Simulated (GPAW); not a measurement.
**A Ti chain with one C atom in line: relaxation, then transmission at several levels**

How well does a Ti chain with one C atom in line conduct once its atoms have relaxed, and how much do cheaper levels lose?

Main program and level: GPAW 26.7.0; GPAW LCAO, PAW setups; relaxation of the junction within the symmetry of its start, lead ends held, in the first sound run; inputs show where later runs differ.

**1. Starting point**

The cell holds 17 atoms: 16 Ti and 1 C. Its edges and angles: a = 9.000 Å, b = 9.000 Å, c = 37.898 Å, α = 90.0°, β = 90.0°, γ = 90.0°. Regions: left lead, 8 atoms (8 Ti); channel, 1 atom (1 C); right lead, 8 atoms (8 Ti). Vacuum lies along a and b. The structure is stacked along c, and the current runs across the ab planes.

**2. Relaxation**

Transmission follows bond lengths closely, so the atoms between the held lead ends are relaxed first, within whatever symmetry the start has.

Contents of run.py:

```python
import json
from ase import Atoms
from ase.constraints import FixAtoms
from ase.optimize import BFGS
from gpaw import GPAW, FermiDirac

device = Atoms(
    ['Ti', 'Ti', 'Ti', 'Ti', 'Ti', 'Ti', 'Ti', 'Ti', 'C', 'Ti', 'Ti', 'Ti', 'Ti', 'Ti', 'Ti', 'Ti', 'Ti'],
    positions=[
        [4.50000, 4.50000, 1.15000],
        [4.50000, 4.50000, 3.45000],
        [4.50000, 4.50000, 5.75000],
        [4.50000, 4.50000, 8.05000],
        [4.50000, 4.50000, 10.35000],
        [4.50000, 4.50000, 12.65000],
        [4.50000, 4.50000, 14.95000],
        [4.50000, 4.50000, 17.25000],
        [4.50000, 4.50000, 18.94910],
        [4.50000, 4.50000, 20.64820],
        [4.50000, 4.50000, 22.94820],
        [4.50000, 4.50000, 25.24820],
        [4.50000, 4.50000, 27.54820],
        [4.50000, 4.50000, 29.84820],
        [4.50000, 4.50000, 32.14820],
        [4.50000, 4.50000, 34.44820],
        [4.50000, 4.50000, 36.74820]],
    cell=[[9.0, 0.0, 0.0], [0.0, 9.0, 0.0], [0.0, 0.0, 37.8982]],
    pbc=True)

device.set_constraint(FixAtoms([0, 1, 2, 3, 4, 5, 6, 10, 11, 12, 13, 14, 15, 16]))
device.calc = GPAW(mode='lcao', basis='dzp', xc='PBE', h=0.18,
                   kpts={'size': (1, 1, 2), 'gamma': True},
                   symmetry={'tolerance': 1e-3, 'extra_ids': [1, 1, 1, 1, 1, 1, 1, 0, 0, 0, 1, 1, 1, 1, 1, 1, 1]},
                   occupations=FermiDirac(0.1), maxiter=250,
                   mixer=dict(beta=0.1, nmaxold=8, weight=100.0),
                   convergence=dict(density=0.0001), txt='relax.txt')
path = []
opt = BFGS(device, maxstep=0.15)
opt.attach(lambda: path.append((device.get_potential_energy(), device.positions.tolist(), device.get_forces().tolist())))
relaxed = bool(opt.run(fmax=0.05, steps=50))
json.dump(dict(relaxed=relaxed, path=path, positions=device.positions.tolist(), moments=device.get_magnetic_moments().tolist(),
               forces=device.get_forces(apply_constraint=False).tolist()), open('result.json', 'w'))
```

The run is started by

```
$ OMP_NUM_THREADS=1 OPENBLAS_NUM_THREADS=1 python run.py
```

The log of the run:

```text
Step          Energy          fmax
BFGS:    0      -51.827179        3.794732
BFGS:    1      -52.135554        1.955911
BFGS:    2      -52.262662        0.291911
BFGS:    3      -52.265961        0.036019
```

It took 13 min on 1 thread of Arm Neoverse V1, shared host; peak memory 1.9 GiB.

Relaxation path:

```
step  energy less that of the first step (eV)  largest force (eV/Å)
   1                                   0.0000                3.7947
   2                                  -0.3120                1.9559
   3                                  -0.4419                0.2919
   4                                  -0.4455                0.0360
```

The atoms that moved most (Å):

```
atom     dx     dy      dz  length
Ti10  0.000  0.000   0.122   0.122
 Ti8  0.000  0.000  -0.122   0.122
```

The relaxation lowered the energy of the cell by 0.445 eV (energies extrapolated to zero smearing; the optimiser's log prints free energies). The largest force left on a free atom is 0.036 eV/Å.

**3. GPAW, dzp**

Localised orbitals split the wire into layers that couple to their neighbours alone, which is what the Green's function method needs; double zeta with polarisation is the usual level for numbers.

This step: GPAW LCAO, PAW setups; Landauer transmission from Green's functions with principal layers (ASE), zero bias (GPAW 26.7.0).

Contents of run.py:

```python
import json
import numpy as np
from ase import Atoms
from ase.transport.calculators import TransportCalculator
from gpaw import GPAW, FermiDirac
from gpaw.lcao.tools import get_lcao_hamiltonian
from scipy.linalg import eigh

# The junction with lead layers at both ends, along the third cell vector
device = Atoms(
    ['Ti', 'Ti', 'Ti', 'Ti', 'Ti', 'Ti', 'Ti', 'Ti', 'C', 'Ti', 'Ti', 'Ti', 'Ti', 'Ti', 'Ti', 'Ti', 'Ti'],
    positions=[
        [4.50000, 4.50000, 1.15000],
        [4.50000, 4.50000, 3.45000],
        [4.50000, 4.50000, 5.75000],
        [4.50000, 4.50000, 8.05000],
        [4.50000, 4.50000, 10.35000],
        [4.50000, 4.50000, 12.65000],
        [4.50000, 4.50000, 14.95000],
        [4.50000, 4.50000, 17.12801],
        [4.50000, 4.50000, 18.94910],
        [4.50000, 4.50000, 20.77019],
        [4.50000, 4.50000, 22.94820],
        [4.50000, 4.50000, 25.24820],
        [4.50000, 4.50000, 27.54820],
        [4.50000, 4.50000, 29.84820],
        [4.50000, 4.50000, 32.14820],
        [4.50000, 4.50000, 34.44820],
        [4.50000, 4.50000, 36.74820]],
    cell=[[9.0, 0.0, 0.0], [0.0, 9.0, 0.0], [0.0, 0.0, 37.8982]],
    pbc=True)

# One principal layer of the lead: the first 5 atoms of the device
lead = Atoms(
    ['Ti', 'Ti', 'Ti', 'Ti', 'Ti'],
    positions=[
        [4.50000, 4.50000, 1.15000],
        [4.50000, 4.50000, 3.45000],
        [4.50000, 4.50000, 5.75000],
        [4.50000, 4.50000, 8.05000],
        [4.50000, 4.50000, 10.35000]],
    cell=[[9.0, 0.0, 0.0], [0.0, 9.0, 0.0], [0.0, 0.0, 11.5]],
    pbc=True)

settings = dict(mode='lcao', basis='dzp', xc='PBE', h=0.2,
                occupations=FermiDirac(0.1), maxiter=250,
                mixer=dict(beta=0.1, nmaxold=8, weight=100.0),
                convergence=dict(density=0.0001))
energies = np.arange(-2, 2 + 1e-9, 0.025)
eta = 0.0001
n1, n2 = 1, 1
# k and -k transmit alike, so half of the mesh across the current serves
mesh = [(i, j) for i in range(n1) for j in range(n2) if (i, j) <= (-i % n1, -j % n2)]
weights = np.array([1 if (i, j) == (-i % n1, -j % n2) else 2 for i, j in mesh]) / (n1 * n2)

# [... helper functions left out ...]
fermi_lead = ground_state(lead, (1, 1, 10), 'lead.txt')
fermi_device = ground_state(device, (1, 1, 2), 'device.txt')
# [... loop over the mesh left out, but for ...]
        # Shift the lead onto the potential of the device's first layer
        shift = ((H[:, 0, 0] - H0[:, 0, 0]) / S0[0, 0]).real.mean()
# [...]
kT = 8.617333e-5 * 300
bias = [0.1, 0.2, 0.5, 1.0, 1.5, 2.0]
# [... integrals and printing left out ...]
```

The log of the run:

```text
basis functions: device 477, principal layer 145
Fermi level: lead -2.0138 eV, device -2.1152 eV; lead shifted by 0.0010 eV
largest coupling past the next layer 1.94e-07 eV, largest misfit of the first layer 0.045 eV
  E-E_F (eV)   T (one spin)  [channel counts left out]
    -2.000    5.1083e-01
    -1.975    5.0754e-01
    -1.950    5.0348e-01
    -1.925    4.9864e-01
    -1.900    4.9301e-01
    -1.875    4.8658e-01
    -1.850    4.7935e-01
    -1.825    4.7132e-01
    -1.800    4.6250e-01
    -1.775    4.5288e-01
    -1.750    4.4249e-01
    -1.725    4.3132e-01
    -1.700    4.1939e-01
    -1.675    4.0671e-01
    -1.650    3.9330e-01
    -1.625    3.7917e-01
[...]
1.825    9.1356e-01
     1.850    9.1755e-01
     1.875    9.2143e-01
     1.900    9.2478e-01
     1.925    9.2920e-01
     1.950    9.3279e-01
     1.975    9.3636e-01
     2.000    9.3987e-01
conductance at 300 K: 2.4546 G0 a cell; thermopower 1.257 uV/K
current from the zero-bias T(E) at 0.1 V: 19.014 uA
current from the zero-bias T(E) at 0.2 V: 37.994 uA
current from the zero-bias T(E) at 0.5 V: 93.821 uA
current from the zero-bias T(E) at 1.0 V: 180.04 uA
current from the zero-bias T(E) at 1.5 V: 260.65 uA
current from the zero-bias T(E) at 2.0 V: 325.16 uA
```

The job ended after 4.6 min (1 thread; peak memory 1.4 GiB).

This step gave:

| Property | Result |
| --- | --- |
| conductance | 2.455 G₀ |
| largest coupling past the next principal layer | 1.94e-7 eV |
| largest misfit of the first principal layer | 0.04484 eV |
| shift that aligns the lead | 0.001010 eV |
| basis functions of the junction | 477 |
| basis functions of a principal layer | 145 |
| transmission at the Fermi level (one spin) | 2.457 |

One spin. Table of transmission, zone mean by energy, zero at the Fermi level:

```
energy (eV)  transmission, zone mean
     -2.000                    0.511
     -1.900                    0.493
     -1.800                    0.462
     -1.700                    0.419
     -1.600                    0.364
     -1.500                    0.299
     -1.400                    0.226
     -1.300                     1.58
     -1.200                     1.90
     -1.100                     1.96
     -1.000                     2.05
     -0.900                     2.35
     -0.800                     2.46
     -0.700                     2.51
     -0.650                     2.52
     -0.600                     2.52
     -0.500                     2.50
     -0.400                     2.48
     -0.300                     2.48
     -0.200                     2.49
     -0.100                     2.49
      0.000                     2.46
      0.100                     2.42
      0.200                     2.30
      0.300                     2.10
      0.400                     1.91
      0.500                     1.77
      0.600                     1.68
      0.700                     1.60
      0.800                     1.50
      0.900                    0.764
      1.000                    0.775
      1.100                    0.791
      1.200                    0.809
      1.300                    0.830
      1.400                    0.859
      1.500                     1.06
      1.600                    0.873
      1.700                    0.892
      1.800                    0.909
      1.900                    0.925
      2.000                    0.940
```

Not self-consistent under bias; the bias window is split evenly. Current through one cell, from the zero-bias transmission against bias:

```
bias (V)  current through one cell, from the zero-bias transmission (μA)
   0.100                                                            19.0
   0.200                                                            38.0
   0.500                                                            93.8
   1.000                                                             180
   1.500                                                             261
   2.000                                                             325
```

Transmission of the three most open eigenchannels against energy, zero at the Fermi level:

```
energy (eV)  channel 1  channel 2  channel 3
     -2.000      0.511     9.4e-6          0
     -1.900      0.493     9.5e-6    1.9e-12
     -1.800      0.462     9.6e-6    1.4e-12
     -1.700      0.419     9.7e-6    1.3e-12
     -1.600      0.364     9.8e-6    1.3e-12
     -1.500      0.299     9.9e-6    1.3e-12
     -1.400      0.226     9.9e-6    2.1e-10
     -1.300      0.713      0.713      0.151
     -1.200      0.908      0.908     0.0861
     -1.100      0.959      0.959     0.0389
     -1.000      0.979      0.979     0.0732
     -0.900      0.981      0.981      0.369
     -0.800      0.975      0.975      0.488
     -0.700      0.959      0.959      0.573
     -0.600      0.934      0.934      0.628
     -0.500      0.908      0.908      0.661
     -0.400      0.888      0.888      0.683
     -0.300      0.878      0.878      0.700
     -0.200      0.875      0.875      0.714
     -0.100      0.871      0.871      0.723
      0.000      0.853      0.853      0.729
      0.100      0.811      0.811      0.731
      0.200      0.739      0.739      0.729
      0.300      0.726      0.648      0.648
      0.400      0.722      0.560      0.560
      0.500      0.718      0.492      0.492
      0.600      0.717      0.449      0.449
      0.700      0.716      0.419      0.419
      0.800      0.719      0.371      0.371
      0.900      0.724     0.0307    0.00480
      1.000      0.732     0.0333    0.00499
      1.100      0.743     0.0363    0.00595
      1.200      0.756     0.0397    0.00700
      1.300      0.770     0.0434    0.00859
      1.400      0.786     0.0476     0.0133
      1.500      0.801      0.122     0.0857
      1.600      0.816     0.0573     1.5e-5
      1.700      0.829     0.0627     1.5e-5
      1.800      0.841     0.0684     1.5e-5
      1.900      0.851     0.0740     1.5e-5
      2.000      0.860     0.0803     1.5e-5
```

Couplings past the next layer reach 1.9e-7 eV, small enough to drop; the matrix elements of the cell's first layer differ from the bulk lead's by up to 0.045 eV. That layer keeps its own values in the calculation, and only beyond it is the lead taken as perfect. The Fermi levels of lead and junction count from different zeros of potential, one for each periodic cell; with both set to zero, the small remaining shift is what aligns them. By hand: G = 2.455 × 77.48 μS = 190 μS, a resistance of 5.26 kΩ; at 0.1 V a linear junction would pass 19.0 μA, and the integral over the bias window gives 19.0 μA.

**4. GPAW, szp: basis = "szp(dzp)"**

One radial function a shell plus polarisation makes the matrices smaller; the question is what that costs.

run.py: that of step 3 with these lines changed.

```diff
@@ -44,3 +44,3 @@
 
-settings = dict(mode='lcao', basis='dzp', xc='PBE', h=0.2,
+settings = dict(mode='lcao', basis='szp(dzp)', xc='PBE', h=0.2,
                 occupations=FermiDirac(0.1), maxiter=250,
```

The log of the run:

```text
basis functions: device 265, principal layer 80
Fermi level: lead -1.8839 eV, device -1.9815 eV; lead shifted by 0.0029 eV
largest coupling past the next layer 2.02e-07 eV, largest misfit of the first layer 0.040 eV
  E-E_F (eV)   T (one spin)  [channel counts left out]
    -2.000    5.4000e-01
    -1.975    5.2980e-01
    -1.950    5.1920e-01
    -1.925    5.0815e-01
    -1.900    4.9661e-01
    -1.875    4.8452e-01
    -1.850    4.7185e-01
    -1.825    4.5854e-01
    -1.800    4.4454e-01
    -1.775    4.2981e-01
    -1.750    4.1434e-01
    -1.725    3.9810e-01
    -1.700    3.8110e-01
    -1.675    3.6336e-01
    -1.650    3.4493e-01
    -1.625    3.2588e-01
[...]
1.825    8.8937e-01
     1.850    8.9264e-01
     1.875    8.9576e-01
     1.900    8.9874e-01
     1.925    9.0159e-01
     1.950    9.0432e-01
     1.975    9.0693e-01
     2.000    9.0944e-01
conductance at 300 K: 2.4462 G0 a cell; thermopower 2.057 uV/K
current from the zero-bias T(E) at 0.1 V: 18.942 uA
current from the zero-bias T(E) at 0.2 V: 37.83 uA
current from the zero-bias T(E) at 0.5 V: 93.607 uA
current from the zero-bias T(E) at 1.0 V: 180.73 uA
current from the zero-bias T(E) at 1.5 V: 255.05 uA
current from the zero-bias T(E) at 2.0 V: 315.99 uA
```

Wall time 2.6 min (1 thread); peak memory 1.4 GiB.

Numbers from this step:

```
conductance                                    : 2.446 G₀
largest coupling past the next principal layer : 2.02e-7 eV
largest misfit of the first principal layer    : 0.04009 eV
shift that aligns the lead                     : 0.002889 eV
basis functions of the junction                : 265
basis functions of a principal layer           : 80
transmission at the Fermi level (one spin)     : 2.451
```

One spin. Transmission, zone mean against energy, zero at the Fermi level:

```
energy (eV)  transmission, zone mean
     -2.000                     0.54
     -1.800                    0.445
     -1.600                    0.306
     -1.400                    0.148
     -1.200                     1.98
     -1.000                     2.26
     -0.800                     2.47
     -0.700                     2.55
     -0.600                     2.54
     -0.400                     2.51
     -0.200                     2.51
      0.000                     2.45
      0.200                     2.27
      0.400                     1.94
      0.600                     1.73
      0.800                    0.746
      1.000                    0.759
      1.200                    0.792
      1.400                    0.856
      1.450                     1.06
      1.600                    0.854
      1.800                    0.886
      2.000                    0.909
```

Not self-consistent under bias; the bias window is split evenly. Current through one cell, from the zero-bias transmission against bias:

```
bias (V)  current through one cell, from the zero-bias transmission (μA)
   0.100                                                            18.9
   0.200                                                            37.8
   0.500                                                            93.6
   1.000                                                             181
   1.500                                                             255
   2.000                                                             316
```

Table of transmission of the three most open eigenchannels by energy, zero at the Fermi level:

```
energy (eV)  channel 1  channel 2  channel 3
     -2.000      0.540     7.2e-7          0
     -1.900      0.497     7.3e-7          0
     -1.800      0.445     7.3e-7          0
     -1.700      0.381     7.3e-7          0
     -1.600      0.306     7.3e-7          0
     -1.500      0.225     7.1e-7          0
     -1.400      0.148     6.8e-7    1.0e-11
     -1.300      0.831      0.831     0.0839
     -1.200      0.972      0.972     0.0399
     -1.100      0.982      0.982     0.0188
     -1.000      0.992      0.992      0.221
     -0.900      0.993      0.993      0.389
     -0.800      0.988      0.988      0.477
     -0.700      0.974      0.974      0.585
     -0.600      0.949      0.949      0.625
     -0.500      0.923      0.923      0.661
     -0.400      0.904      0.904      0.684
     -0.300      0.896      0.896      0.700
     -0.200      0.892      0.892      0.713
     -0.100      0.881      0.881      0.723
      0.000      0.853      0.853      0.729
      0.100      0.802      0.802      0.733
      0.200      0.732      0.731      0.731
      0.300      0.730      0.654      0.654
      0.400      0.725      0.582      0.582
      0.500      0.721      0.516      0.516
      0.600      0.718      0.486      0.486
      0.700      0.716     0.0177    0.00750
      0.800      0.718     0.0186    0.00471
      0.900      0.722     0.0197    0.00375
      1.000      0.730     0.0209    0.00397
      1.100      0.742     0.0223    0.00496
      1.200      0.756     0.0239    0.00611
      1.300      0.772     0.0255    0.00878
      1.400      0.789     0.0272     0.0208
      1.500      0.807     0.0289     2.0e-6
      1.600      0.823     0.0308     2.1e-6
      1.700      0.838     0.0327     2.3e-6
      1.800      0.851     0.0346     2.4e-6
      1.900      0.862     0.0366     2.6e-6
      2.000      0.871     0.0386     2.8e-6
```

The conductance, 2.45 G₀, lies 0.3 % below that of the dzp run.

(Continued in part 2 of 2.)

[Logs are printed without paths, hosts, clocks, repeated set-up lines and the standing remarks that a program may print on its own settings, such as how far it seeks lower states.]

[Hosts, paths, dates, database ids (printed as entryN), source tags and the programs' standing remarks are cut or masked in the printed files.]
